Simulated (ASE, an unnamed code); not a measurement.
# How settings change the result for MgTl(100)/C(111) interface (92 atoms), part 2 of 3

One fixed geometry of MgTl(100)/C(111) interface (92 atoms) is solved on a ladder of settings. A setting counts as converged where the r.m.s. difference of forces stays under 1 % of the r.m.s. force.

unnamed code; Kohn-Sham DFT, PBE, PAW (set soft_2), plane waves.

The cell: 10 Mg, 10 Tl and 72 C. The cell is under 6 Å thick along one periodic direction. The host structure and its lattice constant were typed by rule, without a check against the phase diagram. No spin–orbit coupling is included.

So far. Step 3 (Functional PBEsol): Forces differ from the reference by 44 meV/Å r.m.s., 3.6 % of their size; the pressure by -4.0 GPa. Step 4 (RPW86 exchange with PBE correlation+rVV10): Forces differ from the reference by 61 meV/Å r.m.s., 4.9 % of their size; the pressure by +2.3 GPa.

## Step 5: Γ point alone

Γ alone is the cheapest sampling; it is sound only if the cell is large enough.

This step: Kohn-Sham DFT, PBE, PAW (set soft_2), plane waves (unnamed code).

input.yaml

```yaml
crystal:
  lattice:
    - [13.2137, 0.0, 0.0]
    - [-0.97962, 4.9924, 0.0]
    - [0.0, 0.0, 14.19464]
  atoms:
    [... the 92 atom lines of step 2 ...]
kpoints:
  mp_grid: { grid: [1, 1, 1] }
hamiltonian:
  xc: pbe
scf:
  occupations: { method: fermi_dirac, width: 0.025 }
output:
  forces: true
  stress: true
  populations: true
  dos:
    method: { smearing: { sigma: 0.1 } }
    de: 0.1
    projected:
      site_lists:
        C: [20, 21, 22, 23, 24, 25, 26, 27, 28, 29, 30, 31, 32, 33, 34, 35, 36, 37, 38, 39, 40, 41, 42, 43, 44, 45, 46, 47, 48, 49, 50, 51, 52, 53, 54, 55, 56, 57, 58, 59, 60, 61, 62, 63, 64, 65, 66, 67, 68, 69, 70, 71, 72, 73, 74, 75, 76, 77, 78, 79, 80, 81, 82, 83, 84, 85, 86, 87, 88, 89, 90, 91]
        Mg: [Mg]
        Tl: [Tl]
        MgTl: [0, 1, 2, 3, 4, 5, 6, 7, 8, 9, 10, 11, 12, 13, 14, 15, 16, 17, 18, 19]
  eigenvalues: true
```

Command:

```bash
$ dft run input.yaml --threads 4 --pin off --max-ram 8192MiB --backend cpu --events-out ev --progress --plain --runs-dir out
```

Numbers of over 12 decimals in the logs are rounded to 6 here.

The log of the run:

```text
[...]
Crystal: 92 atoms, lattice volume = 936.393 Å³
Basis set: ecut = 420 eV, 18329 PW (Γ), exchange–correlation on 180×72×192 points (8 copies of the dense FFT grid, shifted against one another)
Bands: 351, of which v1, the nominal top of the filled ones, is band 259 counted from 1 (258 counted from 0)
Symmetry: 1 space group operations
[...]
k-points: 1
[...]
SCF iter   1: F=—  HF=-151676.015418 eV  |F-HF|=—  |Δ(HF+E_count)|=         —  Δρ=1.87e-2  dr2=2.41e1  ethr=1.77e-3  ⟨swp⟩=6.0  Hψ=1514  notcnv=0  defer=71
[...]
SCF iter  15: F=-151674.341970 eV  HF=-151674.341970 eV  |F-HF|=4.24e-8  |Δ(HF+E_count)|=   1.02e-8  Δρ=1.18e-6  dr2=4.84e-8  ethr=1.93e-11  ⟨swp⟩=20.0  Hψ=2193  notcnv=0
SCF 1 converged in 15 iterations: F = -151674.341970 eV  dr2 = 4.84e-8
[...]
SCF converged after 15 iterations
Free energy (F): -151674.341970 eV
[...]
Internal energy: -151674.182814 eV  (E = F + TS)
E sigma→0 (E₀):  -151674.262392 eV
Entropy (-TS):   -0.159156 eV (-1.730 meV/atom)
Fermi energy:    10.099250 eV
[...]
--- Forces (eV/Å), atoms counted from 1 ---
  atom   1  Mg    -0.10837205    -0.43883145    -1.77802087
  atom   2  Tl     0.04491114     0.14615160     0.06178593
  atom   3  Mg     0.02864542     0.10932288    -0.24697909
  atom   4  Tl    -0.10082367    -1.06664603     0.23138836
  atom   5  Mg    -0.13088614     0.45342282    -1.05230788
  atom   6  Tl     0.04801933    -0.19503540     0.05190789
  atom   7  Mg     0.03144379    -0.17275217    -0.17469816
  atom   8  Tl    -0.20768159     1.32851196    -0.61180273
  atom   9  Mg     0.33585963     0.15114882    -1.69807990
  atom  10  Tl     0.27929015    -0.14754279     0.02807088
  atom  11  Mg     0.02143420    -0.05190998    -0.06703466
  atom  12  Tl     0.15845162     0.44903644     0.15723254
  atom  13  Mg    -0.32927312     0.16618619    -1.83945293
  atom  14  Tl    -0.07796804    -0.03192530    -0.08049773
[...]
atom  91  C     -1.58414520     0.04911025    -1.80305505
  atom  92  C     -0.14578268    -0.84486174     2.15461963
  max |Σ_I F_I| component: 4.92e-4 eV/Å
--- Stress (GPa, compression-positive) ---
        0.724552      -1.161732      -2.107661
       -1.161734       9.172896      -0.430173
       -2.107662      -0.430175      -1.232556
  P = ⅓ Tr σ = 2.8883 GPa (28.883 kbar)
--- Band table (eV) ---
[...]
--- Löwdin populations: 92 sites ---
  site symbol       q [e]
     0     Mg      8.6194
     1     Tl     14.1925
     2     Mg      8.6203
[...]
91      C      3.9742
  spilling = 0.005748 (of n_electrons = 518.000000)
```

The job ended after 14 s (4 threads of Arm Neoverse V2, shared host; peak memory 1.2 GiB; 50 s of CPU time).

Forces differ from the reference by 213 meV/Å r.m.s., 17 % of their size, far over a tolerance of 1 %; the energy by +301 meV/atom and the pressure by +3.1 GPa. The setting is coarser than the default on purpose.

## Step 6: Cutoff 600 eV

The basis is enlarged, to see how much basis error the reference still holds. It goes from 420 to 600 eV.

input.yaml, as its differences from that of step 5:

```diff
@@ -8,3 +8,3 @@
 kpoints:
-  mp_grid: { grid: [1, 1, 1] }
+  mp_grid: { grid: [1, 3, 1] }
 hamiltonian:
@@ -16,5 +16,5 @@
   stress: true
-  populations: true
+  populations: intrinsic
   dos:
-    method: { smearing: { sigma: 0.1 } }
+    method: { smearing: { sigma: 0.08 } }
     de: 0.1
@@ -27 +27,3 @@
   eigenvalues: true
+basis:
+  ecutwfc: "600 eV"
```

The log of the run:

```text
[...]
Crystal: 92 atoms, lattice volume = 936.393 Å³
Basis set: ecut = 600 eV, 31237 PW (Γ), exchange–correlation on 216×90×240 points (8 copies of the dense FFT grid, shifted against one another)
Bands: 351, of which v1, the nominal top of the filled ones, is band 259 counted from 1 (258 counted from 0)
Symmetry: 1 space group operations
[...]
k-points: 2 of 3 (time reversal used)
[...]
SCF iter   1: F=—  HF=-151702.930696 eV  |F-HF|=—  |Δ(HF+E_count)|=         —  Δρ=9.09e-3  dr2=8.94e0  ethr=1.77e-3  ⟨swp⟩=6.0  Hψ=3034  notcnv=0  defer=147
[...]
SCF iter  12: F=—  HF=-151702.255650 eV  |F-HF|=—  |Δ(HF+E_count)|=   3.28e-8  Δρ=1.56e-6  dr2=1.08e-7  ethr=1.93e-11  ⟨swp⟩=19.5  Hψ=4580  notcnv=0
SCF iter  13: F=-151702.255650 eV  HF=-151702.255650 eV  |F-HF|=8.47e-9  |Δ(HF+E_count)|=   4.16e-9  Δρ=7.40e-7  dr2=1.17e-8  ethr=1.93e-11  ⟨swp⟩=3.0  Hψ=1477  notcnv=0
SCF 1 converged in 13 iterations: F = -151702.255650 eV  dr2 = 1.17e-8
[...]
SCF converged after 13 iterations
Free energy (F): -151702.255650 eV
[...]
Internal energy: -151702.201480 eV  (E = F + TS)
E sigma→0 (E₀):  -151702.228565 eV
Entropy (-TS):   -0.054170 eV (-0.589 meV/atom)
Fermi energy:    9.963775 eV
[...]
Σ components = -151702.255650   (vs F -151702.255650, Δ=0.00e0)
--- Forces (eV/Å), atoms counted from 1 ---
  atom   1  Mg    -0.15078085    -0.44603651    -1.59034541
  atom   2  Tl     0.00144110     0.11247012    -0.19111063
  atom   3  Mg    -0.05151567     0.06729307     0.08227929
  atom   4  Tl    -0.05415753    -0.75831129    -0.32379810
[...]
atom  92  C     -0.17257924    -1.16558977     1.96952653
  max |Σ_I F_I| component: 1.80e-4 eV/Å
--- Stress (GPa, compression-positive) ---
        2.639597       1.830797      -0.573542
        1.830795      -4.704915       0.249048
       -0.573543       0.249047       1.408628
  P = ⅓ Tr σ = -0.2189 GPa (-2.189 kbar)
--- Band table (eV) ---
[...]
--- intrinsic populations: 92 sites ---
  site symbol       q [e]
     0     Mg      8.6376
     1     Tl     14.3268
     2     Mg      8.6151
[...]
91      C      3.9965
  spilling = -0.000000 (of n_electrons = 518.000000)
```

Elapsed: 77 s, on 4 threads; peak memory 4.2 GiB.

Forces differ from the reference by 0.83 meV/Å r.m.s., 0.067 % of their size, well within a tolerance of 1 %; the energy by -2.9 meV/atom.

## Step 7: Support functions low

The cell is solved in localised support functions. The level low gives here a grid of 60×24×72 points and a radius of 3.15 Å.

This step: Kohn-Sham DFT, PBE, PAW (set soft_2), localised support functions (low) (unnamed code).

input.yaml, the sections that differ from step 6:

```yaml
scf:
  occupations: { method: fermi_dirac, width: 0.025 }
  eigensolver: { kind: { support_functions: { accuracy: low } } }
  mixing: { beta: 0.4 }
  max_iter: 150
output:
  forces: true
  stress: true
# crystal, kpoints, hamiltonian: as in step 6
# basis: removed
```

The log of the run:

```text
Warning: scf.eigensolver.kind.support_functions: disabling space-group detection — the functions' gradient is summed over unrotated k-points, so no spatial operation reduces the k-mesh or symmetrises the density; time reversal is kept, so that k and −k are solved as one point where they differ and the mesh holds both, and exact exchange and, on two spinor components, a DFT+U term hold to it where the run has them: [...]
settings of this run that can trade accuracy for cost: scf.eigensolver.kind.support_functions; scf.eigensolver.kind.support_functions.accuracy: low [...]
[...]
Crystal: 92 atoms, lattice volume = 936.393 Å³
Basis set: ecut = 420 eV, 18329 PW (Γ), exchange–correlation on 180×72×192 points (8 copies of the dense FFT grid, shifted against one another)
Bands: 311, of which v1, the nominal top of the filled ones, is band 259 counted from 1 (258 counted from 0)
Symmetry: 1 space group operations
k-points: 2 of 3 (time reversal used)
[...]
Eigensolver: Support functions (low, 60×24×72 points, laid for a spacing of at most 0.228497 Å, radius 3.154385 Å, up to 3.862706 Å in less dense regions, 2 species' potentials softened for the grid, 3 wholly corrected for its errors in the mean over positions, 3 with the egg-box correction, energy correction by stochastic trace)
[...]
SCF iter   1: F=—  HF=-151692.667455 eV  |F-HF|=—  |Δ(HF+E_count)|=         —  Δρ=9.78e-2  dr2=2.30e2  ethr=1.00e-1
[...]
SCF iter  13: F=—  HF=-151702.240522 eV  |F-HF|=—  |Δ(HF+E_count)|=   2.53e-3  Δρ=5.58e-5  dr2=2.73e-5  ethr=1.93e-8  κ⁻¹=1.9e-5(r=7)
SCF iter  14: F=-151702.242684 eV  HF=-151702.242684 eV  |F-HF|=2.08e-8  |Δ(HF+E_count)|=   2.16e-3  Δρ=2.49e-5  dr2=5.97e-6  ethr=5.26e-9
SCF 1 converged in 14 iterations: F = -151702.292066 eV  dr2 = 5.97e-6
[...]
SCF converged after 14 iterations
Stability not checked: this state was not tested for a lower state beside it, because the mixer in use, unlike msr1, does not test its closes by its own steps (another_mixer; see scf.mixing.algorithm and scf.lower_state_search)
Free energy (F): -151702.292066 eV
[...]
Internal energy: -151702.238077 eV  (E = F + TS)
E sigma→0 (E₀):  -151702.265071 eV
Entropy (-TS):   -0.053988 eV (-0.587 meV/atom)
Fermi energy:    9.964533 eV
[...]
Σ components = -151702.292066   (vs F -151702.292066, Δ=0.00e0)
--- Forces (eV/Å), atoms counted from 1 ---
  atom   1  Mg    -0.15102187    -0.44619079    -1.59325847
  atom   2  Tl     0.00138256     0.11314893    -0.19226846
  atom   3  Mg    -0.05120590     0.06764340     0.08186016
  atom   4  Tl    -0.05469430    -0.75551791    -0.31912675
[...]
atom  92  C     -0.17309687    -1.16636943     1.97011269
  max |Σ_I F_I| component: 7.12e-3 eV/Å
--- Stress (GPa, compression-positive) ---
        2.635312       1.827196      -0.569701
        1.827196      -4.705690       0.250327
       -0.569701       0.250324       1.424175
  P = ⅓ Tr σ = -0.2154 GPa (-2.154 kbar)
--- Band table (eV) ---
[...]
guard bands above this table: 45 of the run's 311 bands (output.publish_guard_bands: true publishes all)
[...]
```

It took 99 s on 4 threads; peak memory 2 GiB; 6.3 min of CPU time.

The program notes that the band table was not solved further than the SCF left it and it switched symmetry off.

Keys that differ from the reference: support_functions.accuracy = "low", scf.max_iter = 150 and scf.mixing.beta = 0.4.

Forces differ from the reference by 1.4 meV/Å r.m.s., 0.12 % of their size, well within a tolerance of 1 %; the energy by -3.3 meV/atom. It took 99 s and 14 cycles; the reference's time can't be set against it, since the two runs asked for unlike analyses.

## Step 8: Accuracy high

The program's preset is set to high. The cutoff stays at 420 eV, so this doesn't test the plane-wave basis.

This step: Kohn-Sham DFT, PBE, PAW (set soft_2), plane waves (unnamed code).

input.yaml, the sections that differ from step 7:

```yaml
scf:
  occupations: { method: fermi_dirac, width: 0.025 }
output:
  forces: true
  stress: true
  populations: true
  dos:
    method: { smearing: { sigma: 0.1 } }
    de: 0.1
    projected:
      site_lists:
        C: [20, 21, 22, 23, 24, 25, 26, 27, 28, 29, 30, 31, 32, 33, 34, 35, 36, 37, 38, 39, 40, 41, 42, 43, 44, 45, 46, 47, 48, 49, 50, 51, 52, 53, 54, 55, 56, 57, 58, 59, 60, 61, 62, 63, 64, 65, 66, 67, 68, 69, 70, 71, 72, 73, 74, 75, 76, 77, 78, 79, 80, 81, 82, 83, 84, 85, 86, 87, 88, 89, 90, 91]
        Mg: [Mg]
        Tl: [Tl]
        MgTl: [0, 1, 2, 3, 4, 5, 6, 7, 8, 9, 10, 11, 12, 13, 14, 15, 16, 17, 18, 19]
  eigenvalues: true
accuracy: high
# crystal, kpoints, hamiltonian: as in step 7
```

The log of the run:

```text
[...]
Crystal: 92 atoms, lattice volume = 936.393 Å³
Basis set: ecut = 420 eV, 18329 PW (Γ), exchange–correlation on 216×90×216 points (8 copies of the dense FFT grid, shifted against one another)
Bands: 351, of which v1, the nominal top of the filled ones, is band 259 counted from 1 (258 counted from 0)
Symmetry: 1 space group operations
[...]
k-points: 2 of 3 (time reversal used)
[...]
SCF iter   1: F=—  HF=-151702.662270 eV  |F-HF|=—  |Δ(HF+E_count)|=         —  Δρ=9.09e-3  dr2=8.90e0  ethr=1.77e-3  ⟨swp⟩=6.0  Hψ=3024  notcnv=0  defer=145
[...]
SCF iter  14: F=—  HF=-151701.990302 eV  |F-HF|=—  |Δ(HF+E_count)|=  3.78e-10  Δρ=3.13e-7  dr2=3.38e-9  ethr=2.29e-12  ⟨swp⟩=2.0  Hψ=616  notcnv=0
SCF iter  15: F=-151701.990302 eV  HF=-151701.990302 eV  |F-HF|=2.62e-10  |Δ(HF+E_count)|=  8.73e-11  Δρ=1.07e-7  dr2=2.51e-10  ethr=1.00e-12  ⟨swp⟩=3.0  Hψ=1795  notcnv=0
SCF 1 converged in 15 iterations: F = -151701.990302 eV  dr2 = 2.51e-10
[...]
SCF converged after 15 iterations
Free energy (F): -151701.990302 eV
[...]
Internal energy: -151701.936277 eV  (E = F + TS)
E sigma→0 (E₀):  -151701.963289 eV
Entropy (-TS):   -0.054025 eV (-0.587 meV/atom)
Fermi energy:    9.964573 eV
[...]
Σ components = -151701.990302   (vs F -151701.990302, Δ=0.00e0)
--- Forces (eV/Å), atoms counted from 1 ---
  atom   1  Mg    -0.15073639    -0.44617849    -1.59080952
  atom   2  Tl     0.00150000     0.11250877    -0.19111192
  atom   3  Mg    -0.05151183     0.06732434     0.08214549
  atom   4  Tl    -0.05451276    -0.75885411    -0.32605507
[...]
atom  92  C     -0.17147154    -1.16517521     1.96881114
  max |Σ_I F_I| component: 3.12e-5 eV/Å
--- Stress (GPa, compression-positive) ---
        2.636276       1.832229      -0.575127
        1.832227      -4.706059       0.249028
       -0.575128       0.249027       1.414271
  P = ⅓ Tr σ = -0.2185 GPa (-2.185 kbar)
--- Band table (eV) ---
[...]
--- Löwdin populations: 92 sites ---
  site symbol       q [e]
     0     Mg      8.6301
     1     Tl     14.2367
     2     Mg      8.5951
[...]
91      C      3.9776
  spilling = 0.005227 (of n_electrons = 518.000000)
```

Elapsed: 55 s, on 4 threads; peak memory 2.8 GiB.

Forces differ from the reference by 0.011 meV/Å r.m.s., 9.0e-4 % of their size, well within a tolerance of 1 %.

## Step 9: With kpoints.mp_grid.grid = [1, 2, 1]

Changed here: kpoints.mp_grid.grid = [1, 2, 1].

input.yaml, as its differences from that of step 8:

```diff
@@ -8,3 +8,3 @@
 kpoints:
-  mp_grid: { grid: [1, 3, 1] }
+  mp_grid: { grid: [1, 2, 1] }
 hamiltonian:
@@ -18,3 +18,3 @@
   dos:
-    method: { smearing: { sigma: 0.1 } }
+    method: { smearing: { sigma: 0.08 } }
     de: 0.1
@@ -27,2 +27 @@
   eigenvalues: true
-accuracy: high
```

The log of the run:

```text
[...]
Crystal: 92 atoms, lattice volume = 936.393 Å³
Basis set: ecut = 420 eV, 18329 PW (Γ), exchange–correlation on 180×72×192 points (8 copies of the dense FFT grid, shifted against one another)
Bands: 351, of which v1, the nominal top of the filled ones, is band 259 counted from 1 (258 counted from 0)
Symmetry: 1 space group operations
[...]
k-points: 2
[...]
SCF iter   1: F=—  HF=-151700.997681 eV  |F-HF|=—  |Δ(HF+E_count)|=         —  Δρ=8.69e-3  dr2=5.92e0  ethr=1.77e-3  ⟨swp⟩=6.0  Hψ=3020  notcnv=0  defer=145
[...]
SCF iter  13: F=-151700.453055 eV  HF=-151700.453055 eV  |F-HF|=3.39e-8  |Δ(HF+E_count)|=   2.41e-8  Δρ=1.07e-6  dr2=4.25e-8  ethr=1.93e-11  ⟨swp⟩=19.0  Hψ=4498  notcnv=0
SCF 1 converged in 13 iterations: F = -151700.453055 eV  dr2 = 4.25e-8
[...]
SCF converged after 13 iterations
Free energy (F): -151700.453055 eV
[...]
Internal energy: -151700.372401 eV  (E = F + TS)
E sigma→0 (E₀):  -151700.412728 eV
Entropy (-TS):   -0.080654 eV (-0.877 meV/atom)
Fermi energy:    9.963728 eV
[...]
--- Forces (eV/Å), atoms counted from 1 ---
  atom   1  Mg    -0.15796578    -0.40925340    -1.60888409
  atom   2  Tl     0.00326878     0.09441197    -0.05662060
  atom   3  Mg    -0.06671343     0.06122406    -0.07399935
  atom   4  Tl    -0.06777217    -0.78918916    -0.22547829
  atom   5  Mg    -0.10819172     0.39684271    -0.86028642
  atom   6  Tl     0.05483058    -0.05653419    -0.09839689
  atom   7  Mg     0.00537940    -0.11340271    -0.01723334
  atom   8  Tl    -0.11423276     0.90844284    -0.99926537
  atom   9  Mg     0.28827311     0.12429356    -1.55587701
  atom  10  Tl     0.03332546    -0.05841267    -0.08975433
  atom  11  Mg    -0.03498665     0.00601313     0.07199149
  atom  12  Tl     0.20118866     0.21245147    -0.14917600
  atom  13  Mg    -0.29596623     0.15909289    -1.70974623
  atom  14  Tl     0.03573901    -0.08618728    -0.19867820
[...]
atom  91  C     -1.23707082     0.20982891    -1.66475088
  atom  92  C     -0.21776267    -1.09358498     1.88881924
  max |Σ_I F_I| component: 8.09e-4 eV/Å
--- Stress (GPa, compression-positive) ---
        1.985413       2.147697      -0.237714
        2.147695      -3.771565       0.125119
       -0.237715       0.125117       1.381204
  P = ⅓ Tr σ = -0.1350 GPa (-1.350 kbar)
--- Band table (eV) ---
[...]
--- Löwdin populations: 92 sites ---
  site symbol       q [e]
     0     Mg      8.6311
     1     Tl     14.2430
     2     Mg      8.5938
[...]
91      C      3.9756
  spilling = 0.005223 (of n_electrons = 518.000000)
```

Elapsed: 31 s, on 4 threads; peak memory 3.1 GiB.

Forces differ from the reference by 71 meV/Å r.m.s., 5.7 % of their size, far over a tolerance of 1 %; the energy by +17 meV/atom and the pressure by +0.084 GPa.

## Step 10: All settings compared

Differences are against the plane-wave reference (Kohn-Sham DFT, PBE, PAW (set soft_2), plane waves), whose r.m.s. force component is 1.24 eV/Å. Energies are set beside the reference only for runs with its functional, potentials and electron count. The program adds a Pulay correction for the finite basis to its stress, so pressure follows the cutoff otherwise than in a code without one. Times are for 4 threads of Arm Neoverse V2, shared host. The reference's time includes the DOS, ELF and grids, which some other runs skip.

| run | Δ force, r.m.s. (meV/Å) | share of r.m.s. force (%) | Δ energy (meV/atom) | Δ pressure (GPa) | cycles | time | host memory (GiB) |
| --- | --- | --- | --- | --- | --- | --- | --- |
| reference | - | - | - | - | 13 | 58 s | 2.7 |
| functional PBEsol | 44.4 | 3.59 | - | -4.03 | 11 | 46 s | 2.7 |
| rPW86 exchange with PBE correlation+rVV10 | 60.7 | 4.91 | - | 2.30 | 13 | 55 s | 3.0 |
| Γ point alone | 213 | 17.2 | 301 | 3.11 | 15 | 14 s | 1.2 |
| cutoff 600 eV | 0.831 | 0.0672 | -2.88 | -4.0e-4 | 13 | 77 s | 4.2 |
| support functions low | 1.44 | 0.116 | -3.28 | 0.0031 | 14 | 99 s | 2.0 |
| accuracy high | 0.011 | 9.0e-4 | 0 | 0 | 15 | 55 s | 2.8 |
| kpoints.mp_grid.grid = [1, 2, 1] | 70.7 | 5.72 | 16.7 | 0.0835 | 13 | 31 s | 3.1 |

(Continued in part 3 of 3.)

[Logs are printed without paths, hosts, clocks, repeated set-up lines and the standing remarks that a program may print on its own settings, such as how far it seeks lower states.]

[Hosts, paths, dates, database ids (printed as entryN), source tags and the programs' standing remarks are cut or masked in the printed files.]
